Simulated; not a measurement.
## Simulated STM of Cu(100)-c(2x2)-Si surface alloy

Wanted: filled- and empty-state images of Cu(100)-c(2x2)-Si surface alloy.

Method: plane-wave DFT, PBE, built-in PAW, in the first sound run; inputs show where later runs differ.

## (1) The starting structure

The cell holds 8 atoms: 7 Cu and 1 Si. Its edges and angles: a = 3.610 Å, b = 3.610 Å, c = 22.715 Å, α = 90.0°, β = 90.0°, γ = 90.0°. Vacuum lies along c.

## (2) Relaxing the slab

The structure is relaxed first, because levels and dipoles at a surface follow the positions of the outer atoms.

Contents of input.yaml:

```yaml
crystal:
  lattice:
    - [3.61, 0.0, 0.0]
    - [0.0, 3.61, 0.0]
    - [0.0, 0.0, 22.715]
  atoms:
    - { symbol: Cu, position: [0.0, 0.5, 0.3742020691] }
    - { symbol: Cu, position: [0.5, 0.0, 0.3742020691] }
    - { symbol: Cu, position: [0.0, 0.0, 0.4536649791] }
    - { symbol: Cu, position: [0.5, 0.5, 0.4536649791] }
    - { symbol: Cu, position: [0.0, 0.5, 0.5331278891] }
    - { symbol: Cu, position: [0.5, 0.0, 0.5331278891] }
    - { symbol: Cu, position: [0.0, 0.0, 0.612590799] }
    - { symbol: Si, position: [0.5, 0.5, 0.6257979309] }
kpoints:
  mp_grid: { grid: [8, 8, 1] }
hamiltonian:
  xc: pbe
scf:
  occupations: { method: fermi_dirac, width: 0.1 }
  convergence: { dr2_threshold: 1.0e-08 }
efield:
  axis: 3
  dipole_correction: true
  ramp_position: 0.97
  ramp_width: 0.06
relax:
  f_tol: 0.015
  max_steps: 90
  constraints: [{ sites: [0, 1, 2, 3] }]
output:
  write_potential: true
  write_density: true
  volumetric_format: npy
```

Command:

```
> dft run input.yaml --threads 4 --pin off --max-ram 6144MiB --backend cpu --events-out ev --progress --plain --runs-dir out
```

Numbers of over 12 decimals in the logs are rounded to 6 here.

Log:

```text
Engine: dft, x86_64-unknown-linux-gnu
Pseudopotentials: kind: paw
Pseudopotential: Cu, paw, valence charge 19, recommended cutoff 420 eV (normal), Cu.paw
Pseudopotential: Si, paw, valence charge 4, recommended cutoff 420 eV (normal), Si.paw
Functional definition: PBE
  parameter kappa = 0.804
  parameter beta = 0.066725
  exchange = pbe_x(kappa = kappa, mu = beta*pi^2/3)
  correlation = pbe_c(beta = beta)
Crystal: 8 atoms, lattice volume = 296.024 Å³
Basis set: ecut = 420 eV, 5755 PW (Γ), exchange–correlation on 50×50×320 points (8 copies of the dense FFT grid, shifted against one another)
Bands: 83, of which v1, the nominal top of the filled ones, is band 69 counted from 1 (68 counted from 0)
Symmetry: 8 space group operations
Space group: P4mm (ITA 99), of the structure as read, at distance tolerance 6.7e-5 Å
k-points: 15 of 64
Non-local potential: Cu, projectors of the file, l = 0: 3, l = 1: 2, l = 2: 3, l = 3: 1
Non-local potential: Si, projectors of the file, l = 0: 2, l = 1: 2, l = 2: 2
PAW form: soft (Blöchl's): semilocal exchange-correlation on the pseudo side does not see the compensation charge
PAW one-centre angular grid: Cu, 590 points (default); XC on 64 Gauss nodes
PAW one-centre angular grid: Si, 110 points (default); XC on 64 Gauss nodes
Initial density: superposition of atomic densities (neutral atoms: chi_scale 0, normalization atom), corrected by the library's trained network
Initial wavefunctions: pseudopotential atomic-orbital guess
Functional: x = pbe(κ = 0.804, μ = 0.219515), c = pbe(β = 0.066725)
SCF iter   1: F=—  HF=-47009.762567 eV  |F-HF|=—  |Δ(HF+E_count)|=         —  Δρ=2.29e-3  dr2=3.61e-2  ethr=1.77e-3  p=-0.013 e·Å  D=-8.04e-3 V/Å  ΔV_dip=0.18 eV  dr2_dipole=7.51e-3  V_vac-E_F(+/−)=4.64/4.46 eV  ⟨swp⟩=9.0  Hψ=5742  notcnv=0  defer=22
efield: sawtooth ramp at fractional position 0.9700 (set: `efield.ramp_position`, or a place that a band, a saddle search or an elastic batch's reference lends), width 0.0600; the density the first Hamiltonian is built on has a dipole p = -0.013 e·Å; the dipole correction subtracts the counter field D = -8.04e-3 V/Å, which shifts the + side's vacuum level by +0.18 eV against the − side's; the planar-averaged density in the ramp window peaks in size at 3.8e-5 e/Å³
preconditioner: auto → LDOS  [metal: Δε(μ)=0.044 eV  Ē_g=7.731 eV  σ=0.100 eV  W_gap=0.11  n_scr=60 (ndim 8)  ℏωp=19.4 eV  f_vac=0.612  D(μ)=2.77/eV (n_scr^D=8)  β→1.0]
SCF iter   2: F=—  HF=-47009.790047 eV  |F-HF|=—  |Δ(HF+E_count)|=   2.75e-2  Δρ=5.76e-3  dr2=6.65e-2  ethr=2.63e-5  p=-0.014 e·Å  D=-8.31e-3 V/Å  ΔV_dip=0.19 eV  dr2_dipole=7.24e-4  V_vac-E_F(+/−)=4.76/4.57 eV  ⟨swp⟩=2.9  Hψ=2885  notcnv=0  defer=68
SCF iter   3: F=—  HF=-47009.780210 eV  |F-HF|=—  |Δ(HF+E_count)|=   9.84e-3  Δρ=3.56e-3  dr2=2.20e-2  ethr=2.63e-5  p=-0.015 e·Å  D=-9.22e-3 V/Å  ΔV_dip=0.21 eV  dr2_dipole=2.79e-5  V_vac-E_F(+/−)=4.75/4.54 eV  ⟨swp⟩=2.0  Hψ=2331  notcnv=0  defer=68
SCF iter   4: F=—  HF=-47009.775071 eV  |F-HF|=—  |Δ(HF+E_count)|=   5.14e-3  Δρ=4.77e-4  dr2=4.97e-4  ethr=1.61e-5  p=-0.017 e·Å  D=-1.01e-2 V/Å  ΔV_dip=0.23 eV  dr2_dipole=3.15e-6  V_vac-E_F(+/−)=4.74/4.51 eV  ⟨swp⟩=2.1  Hψ=1818  notcnv=0  defer=68
SCF iter   5: F=—  HF=-47009.775005 eV  |F-HF|=—  |Δ(HF+E_count)|=   6.63e-5  Δρ=3.75e-4  dr2=2.66e-4  ethr=3.63e-7  p=-0.016 e·Å  D=-9.97e-3 V/Å  ΔV_dip=0.23 eV  dr2_dipole=3.07e-6  V_vac-E_F(+/−)=4.74/4.51 eV  ⟨swp⟩=2.7  Hψ=2469  notcnv=0  defer=65
SCF iter   6: F=—  HF=-47009.774969 eV  |F-HF|=—  |Δ(HF+E_count)|=   3.53e-5  Δρ=1.03e-4  dr2=3.03e-5  ethr=1.94e-7  p=-0.016 e·Å  D=-1.00e-2 V/Å  ΔV_dip=0.23 eV  dr2_dipole=1.59e-7  V_vac-E_F(+/−)=4.74/4.51 eV  ⟨swp⟩=2.0  Hψ=1707  notcnv=0  defer=65
SCF iter   7: F=—  HF=-47009.774994 eV  |F-HF|=—  |Δ(HF+E_count)|=   2.51e-5  Δρ=9.34e-5  dr2=1.70e-5  ethr=2.21e-8  p=-0.016 e·Å  D=-1.01e-2 V/Å  ΔV_dip=0.23 eV  dr2_dipole=1.27e-8  V_vac-E_F(+/−)=4.74/4.51 eV  ⟨swp⟩=2.0  Hψ=1733  notcnv=0  defer=65
SCF iter   8: F=—  HF=-47009.774971 eV  |F-HF|=—  |Δ(HF+E_count)|=   2.33e-5  Δρ=3.36e-5  dr2=2.98e-6  ethr=1.24e-8  p=-0.017 e·Å  D=-1.01e-2 V/Å  ΔV_dip=0.23 eV  dr2_dipole=1.35e-8  V_vac-E_F(+/−)=4.74/4.51 eV  ⟨swp⟩=2.0  Hψ=1657  notcnv=0  defer=65
SCF iter   9: F=—  HF=-47009.774662 eV  |F-HF|=—  |Δ(HF+E_count)|=   3.09e-4  Δρ=7.99e-6  dr2=2.13e-7  ethr=2.18e-9  p=-0.017 e·Å  D=-1.02e-2 V/Å  ΔV_dip=0.23 eV  dr2_dipole=1.61e-8  V_vac-E_F(+/−)=4.74/4.51 eV  ⟨swp⟩=2.1  Hψ=1827  notcnv=0  defer=65
SCF iter  10: F=—  HF=-47009.774663 eV  |F-HF|=—  |Δ(HF+E_count)|=   3.75e-7  Δρ=3.87e-6  dr2=2.60e-8  ethr=1.56e-10  p=-0.017 e·Å  D=-1.02e-2 V/Å  ΔV_dip=0.23 eV  dr2_dipole=1.02e-10  V_vac-E_F(+/−)=4.74/4.51 eV  ⟨swp⟩=2.0  Hψ=1792  notcnv=0  defer=64
SCF iter  11: F=-47009.774663 eV  HF=-47009.774663 eV  |F-HF|=6.55e-8  |Δ(HF+E_count)|=   1.68e-7  Δρ=1.37e-6  dr2=5.20e-9  ethr=7.30e-12  p=-0.017 e·Å  D=-1.02e-2 V/Å  ΔV_dip=0.23 eV  dr2_dipole=7.97e-11  V_vac-E_F(+/−)=4.74/4.51 eV  ⟨swp⟩=9.6  Hψ=8500  notcnv=0
SCF 1 converged in 11 iterations: F = -47009.774663 eV  dr2 = 5.20e-9
  greatest PAW one-centre occupation: 1.000 electrons in one spin orbital (limit 2), on the Cu atom at site 1 (counted from 0), in its partial waves of l = 0
relax step   1: F+E_penalty+E_count = -47009.77466279 eV  Δ(F+E_penalty+E_count) = +0.000e0 eV  max|allowed force component| = 9.632e-1 eV/Å  Δτ_max = 0.0000 Å  (11 SCF iters, accepted)
Initial density: handed on by an earlier stage of this run
Initial wavefunctions: those handed on with the density
iter 1 solved again at ethr=1.90e-5 eV; its pass at ethr=3.10e-3 eV (dr2=2.61e-2 eV) is discarded
SCF iter   1: F=—  HF=-47009.926867 eV  |F-HF|=—  |Δ(HF+E_count)|=         —  Δρ=2.75e-3  dr2=2.71e-2  ethr=1.90e-5  p=-0.017 e·Å  D=-1.02e-2 V/Å  ΔV_dip=0.23 eV  dr2_dipole=1.36e-6  V_vac-E_F(+/−)=4.75/4.52 eV  ⟨swp⟩=2.2  Hψ=4877  notcnv=0  defer=68
efield: sawtooth ramp at fractional position 0.9700 (set: `efield.ramp_position`, or a place that a band, a saddle search or an elastic batch's reference lends), width 0.0600; the density the first Hamiltonian is built on has a dipole p = -0.017 e·Å; the dipole correction subtracts the counter field D = -1.02e-2 V/Å, which shifts the + side's vacuum level by +0.23 eV against the − side's; the planar-averaged density in the ramp window peaks in size at 3.1e-5 e/Å³
preconditioner: auto → LDOS  [metal: Δε(μ)=0.039 eV  Ē_g=7.801 eV  σ=0.100 eV  W_gap=0.10  n_scr=60 (ndim 8)  ℏωp=19.4 eV  f_vac=0.616  D(μ)=2.58/eV (n_scr^D=8)  β→1.0]
[...]
SCF iter  11: F=-47009.993999 eV  HF=-47009.993999 eV  |F-HF|=8.38e-8  |Δ(HF+E_count)|=   1.17e-7  Δρ=1.79e-6  dr2=5.69e-9  ethr=7.30e-12  p=-0.012 e·Å  D=-7.53e-3 V/Å  ΔV_dip=0.17 eV  dr2_dipole=2.15e-11  V_vac-E_F(+/−)=4.70/4.53 eV  ⟨swp⟩=8.1  Hψ=9039  notcnv=0
SCF 3 converged in 11 iterations: F = -47009.993999 eV  dr2 = 5.69e-9
relax step   3: F+E_penalty+E_count = -47009.99399929 eV  Δ(F+E_penalty+E_count) = -7.456e-2 eV  max|allowed force component| = 1.665e-1 eV/Å  Δτ_max = 0.1953 Å  (11 SCF iters, accepted)
[...]
relax step   4: F+E_penalty+E_count = -47009.99642778 eV  Δ(F+E_penalty+E_count) = -2.428e-3 eV  max|allowed force component| = 5.913e-2 eV/Å  Δτ_max = 0.0623 Å  (10 SCF iters, accepted)
SCF iter   1: F=—  HF=-47009.999903 eV  |F-HF|=—  |Δ(HF+E_count)|=         —  Δρ=1.70e-3  dr2=5.47e-3  ethr=2.29e-5  p=-0.014 e·Å  D=-8.45e-3 V/Å  ΔV_dip=0.19 eV  dr2_dipole=3.20e-4  V_vac-E_F(+/−)=4.70/4.51 eV  ⟨swp⟩=3.3  Hψ=3373  notcnv=0  defer=72
efield: sawtooth ramp at fractional position 0.9700 (set: `efield.ramp_position`, or a place that a band, a saddle search or an elastic batch's reference lends), width 0.0600; the density the first Hamiltonian is built on has a dipole p = -0.014 e·Å; the dipole correction subtracts the counter field D = -8.45e-3 V/Å, which shifts the + side's vacuum level by +0.19 eV against the − side's; the planar-averaged density in the ramp window peaks in size at 2.3e-5 e/Å³
preconditioner: auto → LDOS  [metal: Δε(μ)=0.043 eV  Ē_g=7.882 eV  σ=0.100 eV  W_gap=0.11  n_scr=60 (ndim 8)  ℏωp=19.4 eV  f_vac=0.618  D(μ)=2.31/eV (n_scr^D=8)  β→1.0]
SCF iter   2: F=—  HF=-47009.998780 eV  |F-HF|=—  |Δ(HF+E_count)|=   1.12e-3  Δρ=1.44e-3  dr2=4.08e-3  ethr=3.99e-6  p=-0.014 e·Å  D=-8.57e-3 V/Å  ΔV_dip=0.19 eV  dr2_dipole=3.22e-5  V_vac-E_F(+/−)=4.72/4.52 eV  ⟨swp⟩=2.0  Hψ=2527  notcnv=0  defer=72
SCF iter   3: F=—  HF=-47009.998418 eV  |F-HF|=—  |Δ(HF+E_count)|=   3.61e-4  Δρ=1.16e-3  dr2=2.41e-3  ethr=2.98e-6  p=-0.013 e·Å  D=-7.96e-3 V/Å  ΔV_dip=0.18 eV  dr2_dipole=4.04e-5  V_vac-E_F(+/−)=4.69/4.51 eV  ⟨swp⟩=2.1  Hψ=2254  notcnv=0  defer=72
SCF iter   4: F=—  HF=-47009.997995 eV  |F-HF|=—  |Δ(HF+E_count)|=   4.24e-4  Δρ=3.90e-4  dr2=2.73e-4  ethr=1.76e-6  p=-0.013 e·Å  D=-8.03e-3 V/Å  ΔV_dip=0.18 eV  dr2_dipole=5.07e-8  V_vac-E_F(+/−)=4.70/4.52 eV  ⟨swp⟩=2.0  Hψ=1608  notcnv=0  defer=72
SCF iter   5: F=—  HF=-47009.997940 eV  |F-HF|=—  |Δ(HF+E_count)|=   5.48e-5  Δρ=1.64e-4  dr2=4.62e-5  ethr=1.99e-7  p=-0.013 e·Å  D=-8.16e-3 V/Å  ΔV_dip=0.19 eV  dr2_dipole=2.56e-7  V_vac-E_F(+/−)=4.70/4.52 eV  ⟨swp⟩=2.1  Hψ=2031  notcnv=0  defer=72
SCF iter   6: F=—  HF=-47009.997959 eV  |F-HF|=—  |Δ(HF+E_count)|=   1.93e-5  Δρ=2.99e-5  dr2=1.69e-6  ethr=3.37e-8  p=-0.013 e·Å  D=-8.18e-3 V/Å  ΔV_dip=0.19 eV  dr2_dipole=9.23e-8  V_vac-E_F(+/−)=4.70/4.52 eV  ⟨swp⟩=2.0  Hψ=1700  notcnv=0  defer=72
SCF iter   7: F=—  HF=-47009.997659 eV  |F-HF|=—  |Δ(HF+E_count)|=   3.01e-4  Δρ=3.13e-5  dr2=1.98e-6  ethr=1.23e-9  p=-0.013 e·Å  D=-8.22e-3 V/Å  ΔV_dip=0.19 eV  dr2_dipole=7.08e-8  V_vac-E_F(+/−)=4.70/4.52 eV  ⟨swp⟩=3.0  Hψ=2580  notcnv=0  defer=72
SCF iter   8: F=—  HF=-47009.997659 eV  |F-HF|=—  |Δ(HF+E_count)|=   1.30e-7  Δρ=1.66e-5  dr2=5.35e-7  ethr=1.23e-9  p=-0.013 e·Å  D=-8.23e-3 V/Å  ΔV_dip=0.19 eV  dr2_dipole=1.19e-8  V_vac-E_F(+/−)=4.70/4.52 eV  ⟨swp⟩=2.0  Hψ=1695  notcnv=0  defer=72
SCF iter   9: F=—  HF=-47009.997658 eV  |F-HF|=—  |Δ(HF+E_count)|=   1.49e-7  Δρ=2.19e-6  dr2=1.06e-8  ethr=3.91e-10  p=-0.013 e·Å  D=-8.24e-3 V/Å  ΔV_dip=0.19 eV  dr2_dipole=3.73e-12  V_vac-E_F(+/−)=4.70/4.52 eV  ⟨swp⟩=2.1  Hψ=1940  notcnv=0  defer=72
SCF iter  10: F=-47009.997659 eV  HF=-47009.997659 eV  |F-HF|=5.47e-8  |Δ(HF+E_count)|=   4.09e-8  Δρ=1.24e-6  dr2=2.79e-9  ethr=7.30e-12  p=-0.013 e·Å  D=-8.24e-3 V/Å  ΔV_dip=0.19 eV  dr2_dipole=1.37e-11  V_vac-E_F(+/−)=4.70/4.52 eV  ⟨swp⟩=9.3  Hψ=8273  notcnv=0
SCF 5 converged in 10 iterations: F = -47009.997659 eV  dr2 = 2.79e-9
relax step   5: F+E_penalty+E_count = -47009.99765859 eV  Δ(F+E_penalty+E_count) = -1.231e-3 eV  max|allowed force component| = 3.562e-3 eV/Å  Δτ_max = 0.0281 Å  (10 SCF iters, accepted)
NSCF: frozen V_eff on 15 k-points
the search or the solves at the SCF's close seem to have found levels that the self-consistency loop had missed (the run counts 1). By its estimate they hold under 1e-12 electrons; where the run keeps them, the occupations were computed again with them
WARN: The input density's exchange-correlation potential varies sharply where the density is thin. Do not read a vacuum level from v_tot or v_xc, or from such a field of the output density. On a cell that repeats whose density bears no net charge and no dipole along the vacuum's axis use v_es (v_loc + v_h of the components); under efield.dipole_correction with no amplitude use v_es + v_field, which holds any external [...]
SCF converged after 10 iterations
Free energy (F): -47009.997659 eV
Harris-Foulkes:  -47009.997659 eV  (|F-HF|=5.47e-8)
Internal energy: -47009.919167 eV  (E = F + TS)
E sigma→0 (E₀):  -47009.958413 eV
Entropy (-TS):   -0.078492 eV (-9.811 meV/atom)
Fermi energy:    2.170632 eV
Dipole field:    D = -0.008231 V/Å  (p = -0.013465 e·Å, saw-weighted, corrected)
Work function:   Φ+ = 4.7038 eV   Φ− = 4.5168 eV
Levels:          The Fermi level and band energies are counted from a zero that moves with the ramp; work functions are not
--- Per-component energies (eV) ---
  E_band       = -4468.106247
  E_kinetic    = 2135.627624
  E_local      = -273323.230324  (includes V_loc(G=0)·N_el)
  E_nonlocal   = 2763.559643
  E_hartree    = 133993.597007
  E_xc         = -677.427280
  E_vxc        = -849.298383  (∫ρ·V_xc dr)
  E_paw        = -12161.318934  (= ΣΔE_a)
  E_vpaw       = -3181.472727  (= ΣTr[D̂ρ^β])
  E_aug_tail   = 0.002016  (compensation charges beyond the density's cutoff)
  E_efield     = 0.000055  (sawtooth field / dipole correction)
  E_vefield    = -0.473953  (∫n·V_field dr)
  E_ewald      = 100259.271025
  E_smearing   = -0.078492  (= −TS)
  E_closure    = -0.000000  (closes the sum)
  Σ components = -47009.997659   (vs F -47009.997659, Δ=0.00e0)
--- Forces (eV/Å), atoms counted from 1 ---
  atom   1  Cu     0.00000000    -0.00000000     0.12057256
  atom   2  Cu     0.00000000     0.00000000     0.12057256
  atom   3  Cu    -0.00000000     0.00000000    -0.14535553
  atom   4  Cu    -0.00000000    -0.00000000    -0.09166036
  atom   5  Cu     0.00000000     0.00000000    -0.00038071
  atom   6  Cu    -0.00000000     0.00000000    -0.00038071
  atom   7  Cu     0.00000000     0.00000000     0.00020985
  atom   8  Si    -0.00000000     0.00000000    -0.00356155
  max |Σ_I F_I| component: 1.61e-5 eV/Å
--- Band table (eV; the first three rows and the last of 15) ---
  k-point 0: bands = [... 65 lower, 0.7331, 1.1200, 2.5916, 2.6614, 2.6614, 5.5083, 5.5083, 5.8338, ... 10 higher]
  k-point 1: bands = [... 65 lower, 0.9005, 0.9845, 1.7766, 2.9602, 2.9819, 4.2620, 5.8363, 6.2309, ... 10 higher]
  k-point 2: bands = [... 65 lower, 0.7249, 0.7657, 1.6234, 2.4721, 3.7678, 3.8149, 4.5949, 6.7016, ... 10 higher]
  k-point 14: bands = [... 65 lower, 0.6407, 0.7401, 1.5846, 1.7906, 1.7906, 2.1405, 2.1420, 4.0511, ... 10 higher]
--- Relaxed structure (5 steps of the walk, 5 accepted, 0 SCFs on fresh bases) ---
  F+E_penalty+E_count = -47009.99765859 eV   max|allowed force component| = 3.562e-3 eV/Å
  atoms:
    - { symbol: Cu, position: [0.0, 0.5, 0.374202] }
    - { symbol: Cu, position: [0.5, 0.0, 0.374202] }
    - { symbol: Cu, position: [0.0, 0.0, 0.4536649791] }
    - { symbol: Cu, position: [0.5, 0.5, 0.4536649791] }
    - { symbol: Cu, position: [2.4590438079345585e-18, 0.5, 0.535139] }
    - { symbol: Cu, position: [0.5, 0, 0.535139] }
    - { symbol: Cu, position: [5.32097255761695e-18, 0.0, 0.616943] }
    - { symbol: Si, position: [0.5, 0.5, 0.612075] }
```

Run time: 34 s. Hardware: 4 threads of Intel Xeon Platinum 8488C (Sapphire Rapids), shared host; peak memory 0.94 GiB.

The steps of the relaxation:

```tsv
step	energy less that of the first step (eV)	largest force component (eV/Å)
1	0.0000	0.9632
2	-0.1448	0.6539
3	-0.2193	0.1665
4	-0.2218	0.0591
5	-0.2230	0.0036
```

Forces are held to the 8 operations that the run works with; a distortion that breaks them can't arise in this run.

The atoms that moved most (Å):

```tsv
atom	dx	dy	dz	length
Si8	0.000	0.000	-0.312	0.312
Cu7	0.000	0.000	0.099	0.099
Cu5	0.000	0.000	0.046	0.046
Cu6	0.000	0.000	0.046	0.046
```

This step gave:

| Quantity | Value |
| --- | --- |
| energy at zero smearing | -47009.9584 eV |
| work function, upper face | 4.704 eV |
| work function, lower face | 4.517 eV |
| dipole along the normal | -0.01347 e·Å |
| step between the vacuum levels | 0.1870 eV |

The relaxation took 5 steps and lowered the energy by 0.22 eV; the largest force on the free atoms ends at 0.0036 eV/Å.

The work function of the upper face is 4.70 eV.

[end of part 1 of 3]

[Logs are printed without paths, hosts, clocks, repeated set-up lines and the standing remarks that a program may print on its own settings, such as how far it seeks lower states.]

[Hosts, paths, dates, database ids (printed as entryN), source tags and the programs' standing remarks are cut or masked in the printed files.]
